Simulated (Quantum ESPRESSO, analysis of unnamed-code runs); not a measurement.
# ΔSCF for N-V-N in C (Fd-3m) (Quantum ESPRESSO), part 2 of 2

What does it cost to excite N-V-N (0) in C (Fd-3m), and how much of it does the lattice take up? Model: a cell of 216 host atoms with 1 site emptied and 2 N put on sites of the host.

Quantum ESPRESSO 7.5; Quantum ESPRESSO plane-wave DFT, PBE, GBRV 1.5 PBE potentials; Delta-SCF excited state of a defect supercell.

So far: Set-up; Relaxation of the ground state.

**3. Relaxation with one electron moved**

Level of this step: Quantum ESPRESSO plane-wave DFT, PBE, GBRV 1.5 PBE potentials; Delta-SCF by typed occupations, relaxation of all atoms (Quantum ESPRESSO).

With occupations typed band by band, the forces are those of the excited state. The program orders bands by energy in each iteration, so the occupations follow the order, not the orbital.

One spin-up electron is taken from band 431 and put into band 432; the levels lie 1.15 eV apart.

pw.in

```
&CONTROL
  calculation = 'relax'
  prefix = 'pwscf'
  outdir = './tmp'
  pseudo_dir = './pseudo'
  tprnfor = .true.
  disk_io = 'low'
  nstep = 90
  forc_conv_thr = 0.00047
  etot_conv_thr = 0.0001
/
&SYSTEM
  ibrav = 0
  nat = 215
  ntyp = 2
  ecutwfc = 45
  ecutrho = 360
  nbnd = 439
  occupations = 'from_input'
  nspin = 2
  starting_magnetization(1) = 0.125
  starting_magnetization(2) = 0.1
  nosym = .true.
/
&ELECTRONS
  conv_thr = 2d-07
  electron_maxstep = 140
  mixing_beta = 0.25
  startingpot = 'file'
  startingwfc = 'file'
/
&IONS
  ion_dynamics = 'bfgs'
/
ATOMIC_SPECIES
C     12.0110 c_pbe_v1.2.uspp.F.UPF
N     14.0070 n_pbe_v1.2.uspp.F.UPF
CELL_PARAMETERS angstrom
  10.7128382617    0.0000000000    0.0000000000
   0.0000000000   10.7128382617    0.0000000000
   0.0000000000    0.0000000000   10.7128382617
ATOMIC_POSITIONS angstrom
C     -0.0047022372   -0.0031500055   -0.0024004598
C     -0.0080166263    1.7789422460    1.7793502016
[... 83 atom lines left out ...]
C      4.4614673218    2.7354669602    6.1900479777
[... 15 atom lines left out ...]
C      4.4615346280    6.1894396705    2.7359967407
[... 2 atom lines left out ...]
N      3.4869148215    3.4882319291    3.4889650395
N      3.4870245124    5.4365827392    5.4367480638
C      5.4539573020    3.5684737074    5.3569591836
C      5.4541571095    5.3564678501    3.5689893874
[... 106 atom lines left out ...]
C      9.8157852865    9.8211475196    8.0340382566
K_POINTS gamma
OCCUPATIONS
1 1 1 1 1 1 1 1 1 1
1 1 1 1 1 1 1 1 1 1
1 1 1 1 1 1 1 1 1 1
1 1 1 1 1 1 1 1 1 1
1 1 1 1 1 1 1 1 1 1
1 1 1 1 1 1 1 1 1 1
1 1 1 1 1 1 1 1 1 1
1 1 1 1 1 1 1 1 1 1
1 1 1 1 1 1 1 1 1 1
1 1 1 1 1 1 1 1 1 1
1 1 1 1 1 1 1 1 1 1
1 1 1 1 1 1 1 1 1 1
1 1 1 1 1 1 1 1 1 1
1 1 1 1 1 1 1 1 1 1
1 1 1 1 1 1 1 1 1 1
1 1 1 1 1 1 1 1 1 1
1 1 1 1 1 1 1 1 1 1
1 1 1 1 1 1 1 1 1 1
1 1 1 1 1 1 1 1 1 1
1 1 1 1 1 1 1 1 1 1
1 1 1 1 1 1 1 1 1 1
1 1 1 1 1 1 1 1 1 1
1 1 1 1 1 1 1 1 1 1
1 1 1 1 1 1 1 1 1 1
1 1 1 1 1 1 1 1 1 1
1 1 1 1 1 1 1 1 1 1
1 1 1 1 1 1 1 1 1 1
1 1 1 1 1 1 1 1 1 1
1 1 1 1 1 1 1 1 1 1
1 1 1 1 1 1 1 1 1 1
1 1 1 1 1 1 1 1 1 1
1 1 1 1 1 1 1 1 1 1
1 1 1 1 1 1 1 1 1 1
1 1 1 1 1 1 1 1 1 1
1 1 1 1 1 1 1 1 1 1
1 1 1 1 1 1 1 1 1 1
1 1 1 1 1 1 1 1 1 1
1 1 1 1 1 1 1 1 1 1
1 1 1 1 1 1 1 1 1 1
1 1 1 1 1 1 1 1 1 1
1 1 1 1 1 1 1 1 1 1
1 1 1 1 1 1 1 1 1 1
1 1 1 1 1 1 1 1 1 1
0 1 0 0 0 0 0 0 0

1 1 1 1 1 1 1 1 1 1
1 1 1 1 1 1 1 1 1 1
1 1 1 1 1 1 1 1 1 1
1 1 1 1 1 1 1 1 1 1
1 1 1 1 1 1 1 1 1 1
1 1 1 1 1 1 1 1 1 1
1 1 1 1 1 1 1 1 1 1
1 1 1 1 1 1 1 1 1 1
1 1 1 1 1 1 1 1 1 1
1 1 1 1 1 1 1 1 1 1
1 1 1 1 1 1 1 1 1 1
1 1 1 1 1 1 1 1 1 1
1 1 1 1 1 1 1 1 1 1
1 1 1 1 1 1 1 1 1 1
1 1 1 1 1 1 1 1 1 1
1 1 1 1 1 1 1 1 1 1
1 1 1 1 1 1 1 1 1 1
1 1 1 1 1 1 1 1 1 1
1 1 1 1 1 1 1 1 1 1
1 1 1 1 1 1 1 1 1 1
1 1 1 1 1 1 1 1 1 1
1 1 1 1 1 1 1 1 1 1
1 1 1 1 1 1 1 1 1 1
1 1 1 1 1 1 1 1 1 1
1 1 1 1 1 1 1 1 1 1
1 1 1 1 1 1 1 1 1 1
1 1 1 1 1 1 1 1 1 1
1 1 1 1 1 1 1 1 1 1
1 1 1 1 1 1 1 1 1 1
1 1 1 1 1 1 1 1 1 1
1 1 1 1 1 1 1 1 1 1
1 1 1 1 1 1 1 1 1 1
1 1 1 1 1 1 1 1 1 1
1 1 1 1 1 1 1 1 1 1
1 1 1 1 1 1 1 1 1 1
1 1 1 1 1 1 1 1 1 1
1 1 1 1 1 1 1 1 1 1
1 1 1 1 1 1 1 1 1 1
1 1 1 1 1 1 1 1 1 1
1 1 1 1 1 1 1 1 1 1
1 1 1 1 1 1 1 1 1 1
1 1 1 1 1 1 1 1 1 1
1 1 1 1 1 1 1 1 1 1
1 0 0 0 0 0 0 0 0
```

Command:

```sh
> OMP_NUM_THREADS=1 mpirun -n 8 pw.x -in pw.in > pw.out
```

Output:

```text
[shortened: banners, details of potentials and solvers, and blank lines are left out]
[banner, memory and clock lines left out]
     gamma-point specific algorithms are used
     one sub-group per band group will be used
     bravais-lattice index     =            0
     lattice parameter (alat)  =      20.2443  a.u.
     unit-cell volume          =    8296.7928 (a.u.)^3
     number of atoms/cell      =          215
     number of atomic types    =            2
     number of electrons       =       862.00
     number of Kohn-Sham states=          439
     kinetic-energy cutoff     =      45.0000  Ry
     charge density cutoff     =     360.0000  Ry
     scf convergence threshold =      2.0E-07
     mixing beta               =       0.2500
     number of iterations used =            8  plain     mixing
     energy convergence thresh.=      1.0E-04
     force convergence thresh. =      4.7E-04
     Exchange-correlation= SLA  PW   PBE  PBE
                           (   1   4   3   4   0   0   0)
     nstep                     =           90
     crystal axes: (cart. coord. in units of alat)
               a(1) = (   1.000000   0.000000   0.000000 )
               a(2) = (   0.000000   1.000000   0.000000 )
               a(3) = (   0.000000   0.000000   1.000000 )
     PseudoPot. # 1 for C  read from file:
     c_pbe_v1.2.uspp.F.UPF
     Pseudo is Ultrasoft + core correction, Zval =  4.0
     PseudoPot. # 2 for N  read from file:
     n_pbe_v1.2.uspp.F.UPF
     Pseudo is Ultrasoft + core correction, Zval =  5.0
     atomic species   valence    mass     pseudopotential
     C                 4.00    12.01100     C ( 1.00)
     N                 5.00    14.00700     N ( 1.00)
     Starting magnetic structure
     atomic species   magnetization
     C               0.125
     N               0.100
     No symmetry found
     site n.     atom                  positions (alat units)
         1        C      tau(   1) = (  -0.0004389  -0.0002940  -0.0002241  )
[...]
number of k points=     1
                       cart. coord. in units 2pi/alat
        k(    1) = (   0.0000000   0.0000000   0.0000000), wk =   1.0000000
     Dense  grid:   478770 G-vectors     FFT dimensions: ( 125, 125, 125)
     Smooth grid:   169138 G-vectors     FFT dimensions: (  90,  90,  90)
     Occupations read from input
      Spin-up
        1.0000   1.0000   1.0000   1.0000   1.0000   1.0000   1.0000   1.0000
[...]
Spin-down
        1.0000   1.0000   1.0000   1.0000   1.0000   1.0000   1.0000   1.0000
[...]
Generating pointlists ...
     new r_m :   0.0568 (alat units)  1.1495 (a.u.) for type    1
     new r_m :   0.0568 (alat units)  1.1495 (a.u.) for type    2
     The initial density is read from file :
     ./tmp/pwscf.save/charge-density
     Self-consistent Calculation
     iteration #  1     ecut=    45.00 Ry     beta= 0.25
     total energy              =   -2485.08027378 Ry
     estimated scf accuracy    <       0.04549563 Ry
     total magnetization       =     0.00 Bohr mag/cell
[...]
iteration #  9     ecut=    45.00 Ry     beta= 0.25
[...]
k = 0.0000 0.0000 0.0000 ( 21190 PWs)   bands (ev):
    -8.2853  -7.5002  -7.4434  -7.2168  -7.2157  -7.1919  -7.1437  -6.6791
[...]
k = 0.0000 0.0000 0.0000 ( 21190 PWs)   bands (ev):
    -8.2905  -7.5186  -7.4601  -7.2176  -7.2157  -7.1899  -7.1434  -6.6959
[...]
highest occupied, lowest unoccupied level (ev):    14.4404   14.3257
!    total energy              =   -2485.11281671 Ry
     estimated scf accuracy    <          5.9E-09 Ry
[...]
total magnetization       =     0.00 Bohr mag/cell
     absolute magnetization    =     0.92 Bohr mag/cell
     convergence has been achieved in   9 iterations
     Forces acting on atoms (cartesian axes, Ry/au):
     atom    1 type  1   force =     0.00007203    0.00024162    0.00023984
[...]
Total force =     0.007107     Total SCF correction =     0.000233
[...]
number of scf cycles    =   7
     number of bfgs steps    =   6
     energy             old  =   -2485.1126891226 Ry
     energy             new  =   -2485.1128167056 Ry
     CASE: energy            _new < energy            _old
     new trust radius        =       0.0026972912 bohr
[...]
ATOMIC_POSITIONS (angstrom)
C               -0.0049035340       -0.0026635169       -0.0021888742
[...]
Self-consistent Calculation
     iteration #  1     ecut=    45.00 Ry     beta= 0.25
     total energy              =   -2485.11287477 Ry
     estimated scf accuracy    <       0.00002067 Ry
     total magnetization       =    -0.00 Bohr mag/cell
[...]
iteration #  9     ecut=    45.00 Ry     beta= 0.25
[...]
k = 0.0000 0.0000 0.0000 ( 21190 PWs)   bands (ev):
    -8.2851  -7.4997  -7.4434  -7.2161  -7.2158  -7.1913  -7.1434  -6.6792
[...]
k = 0.0000 0.0000 0.0000 ( 21190 PWs)   bands (ev):
    -8.2904  -7.5181  -7.4601  -7.2169  -7.2158  -7.1892  -7.1431  -6.6961
[...]
highest occupied, lowest unoccupied level (ev):    14.4397   14.3250
!    total energy              =   -2485.11287340 Ry
     estimated scf accuracy    <          1.2E-09 Ry
[...]
total magnetization       =    -0.00 Bohr mag/cell
     absolute magnetization    =     0.93 Bohr mag/cell
     convergence has been achieved in   9 iterations
     Forces acting on atoms (cartesian axes, Ry/au):
     atom    1 type  1   force =     0.00000015    0.00025088    0.00025213
[...]
Total force =     0.004042     Total SCF correction =     0.000071
[...]
bfgs converged in   8 scf cycles and   7 bfgs steps
[...]
End of BFGS Geometry Optimization
     Final energy             =   -2485.1128734009 Ry
[...]
ATOMIC_POSITIONS (angstrom)
C               -0.0049035340       -0.0026635169       -0.0021888742
```

Relaxation path:

```csv
step,energy less that of the first step (eV)
0,0.0000
1,-0.1631
2,-0.2406
3,-0.2849
4,-0.2937
5,-0.2993
6,-0.3010
7,-0.3018
```

The atoms that moved most (Å):

```csv
atom,dx,dy,dz,length
C108,-0.018,0.076,-0.076,0.109
C107,-0.018,-0.076,0.076,0.109
C102,0.009,0.042,-0.042,0.060
C86,0.009,-0.042,0.042,0.060
C122,-0.005,0.026,-0.026,0.037
C92,-0.004,-0.026,0.026,0.037
C176,-0.026,0.009,0.009,0.029
N105,0.027,0.006,0.006,0.029
```

From the first step to the last the energy fell by 0.302 eV, and the largest move was 0.11 Å (C108 and 1 other atom alike).

**4. Single points along the line**

The straight line between the two minima reduces the change of structure to one coordinate; points past both ends test how harmonic the wells are.

R(λ) = R₀ + λ (R₁ − R₀), centre of mass held: λ = 0 is the minimum of the ground state, λ = 1 that of the excited state. One of the runs, excited state at λ = 0:

Changes to pw.in since step 3:

```diff
@@ -1,3 +1,3 @@
 &CONTROL
-  calculation = 'relax'
+  calculation = 'scf'
   prefix = 'pwscf'
@@ -7,5 +7,2 @@
   disk_io = 'low'
-  nstep = 90
-  forc_conv_thr = 0.00047
-  etot_conv_thr = 0.0001
 /
@@ -30,5 +27,2 @@
   startingwfc = 'file'
-/
-&IONS
-  ion_dynamics = 'bfgs'
 /
```

Output:

```text
[shortened: banners, details of potentials and solvers, and blank lines are left out]
[banner, memory and clock lines left out]
     gamma-point specific algorithms are used
     one sub-group per band group will be used
     bravais-lattice index     =            0
     lattice parameter (alat)  =      20.2443  a.u.
     unit-cell volume          =    8296.7928 (a.u.)^3
     number of atoms/cell      =          215
     number of atomic types    =            2
     number of electrons       =       862.00
     number of Kohn-Sham states=          439
     kinetic-energy cutoff     =      45.0000  Ry
     charge density cutoff     =     360.0000  Ry
     scf convergence threshold =      2.0E-07
     mixing beta               =       0.2500
     number of iterations used =            8  plain     mixing
     Exchange-correlation= SLA  PW   PBE  PBE
                           (   1   4   3   4   0   0   0)
     crystal axes: (cart. coord. in units of alat)
[...]
total energy              =   -2484.62047071 Ry
     estimated scf accuracy    <       2.86907672 Ry
     total magnetization       =     0.00 Bohr mag/cell
[...]
iteration # 13     ecut=    45.00 Ry     beta= 0.25
[...]
k = 0.0000 0.0000 0.0000 ( 21190 PWs)   bands (ev):
    -8.2981  -7.5453  -7.4875  -7.2159  -7.2105  -7.1699  -7.1421  -6.7182
[...]
k = 0.0000 0.0000 0.0000 ( 21190 PWs)   bands (ev):
    -8.3059  -7.5677  -7.5094  -7.2172  -7.2107  -7.1685  -7.1420  -6.7371
[...]
highest occupied, lowest unoccupied level (ev):    14.1712   14.0502
!    total energy              =   -2485.09069297 Ry
     estimated scf accuracy    <       0.00000005 Ry
[...]
total magnetization       =     0.00 Bohr mag/cell
     absolute magnetization    =     1.11 Bohr mag/cell
     convergence has been achieved in  13 iterations
     Forces acting on atoms (cartesian axes, Ry/au):
     atom    1 type  1   force =    -0.00024105   -0.00004332   -0.00018047
[...]
Total force =     0.141925     Total SCF correction =     0.000912
```

Energies over each state's relaxed minimum (eV):

```csv
λ,Q (amu½ Å),excited state,ground state
-0.4,-0.301,0.5835,0.0280
0,0.000,0.3018,0.0000
0.5,0.377,0.0769,0.0473
1,0.754,0.0000,0.1955
1.4,1.055,0.0498,0.3941
```

**5. Configuration-coordinate diagram**

Each curve is fitted by a parabola E = ½ Ω² Q² through its minimum; S = relaxation energy / ħΩ.

ΔQ = 0.754 amu½ Å, ΔR = 0.217 Å, modal mass 12.1 amu.

```csv
state,ħΩ (meV),relaxation energy (eV),S,largest miss (meV)
excited state,66.3,0.302,4.55,3.0
ground state,54.2,0.195,3.61,4.2
```

**6. Results**

- relaxed excitation energy (PBE): 0.88 eV
- vertical energy up: 1.18 eV
- vertical energy down: 0.68 eV
- ΔQ: 0.75 amu½ Å
- Huang–Rhys factor on the line (ground state): 3.6

The relaxed excitation costs 0.88 eV, with vertical energies of 1.18 eV up and 0.68 eV down. From the minimum of the ground state to that of the excited state the largest moves are about 0.11 Å, by 2 C atoms, 1.6 Å from the defect's centre. The vertical energy up is 0.03 eV above the difference of the two Kohn–Sham levels. Both levels gather near the centre or stand apart from the bands in the table of levels, so this is read as a transition between defect levels. At zero moment the determinant mixes singlet and triplet, so the singlet lies higher. No dipole was computed. Other multiplets of this configuration, such as singlets, are out of reach. Limits: one start from small random displacements, which can miss a deeper distorted minimum; one cell of 215 atoms at the zone centre, images 10.7 Å apart; that one point can miss the host's band edges, so a level near an edge may be bound by the sampling alone; PBE makes the gap too small and tends to spread out bound carriers.

[Logs are printed without paths, hosts, clocks, repeated set-up lines and the standing remarks that a program may print on its own settings, such as how far it seeks lower states.]

[Hosts, paths, dates, database ids (printed as entryN), source tags and the programs' standing remarks are cut or masked in the printed files.]
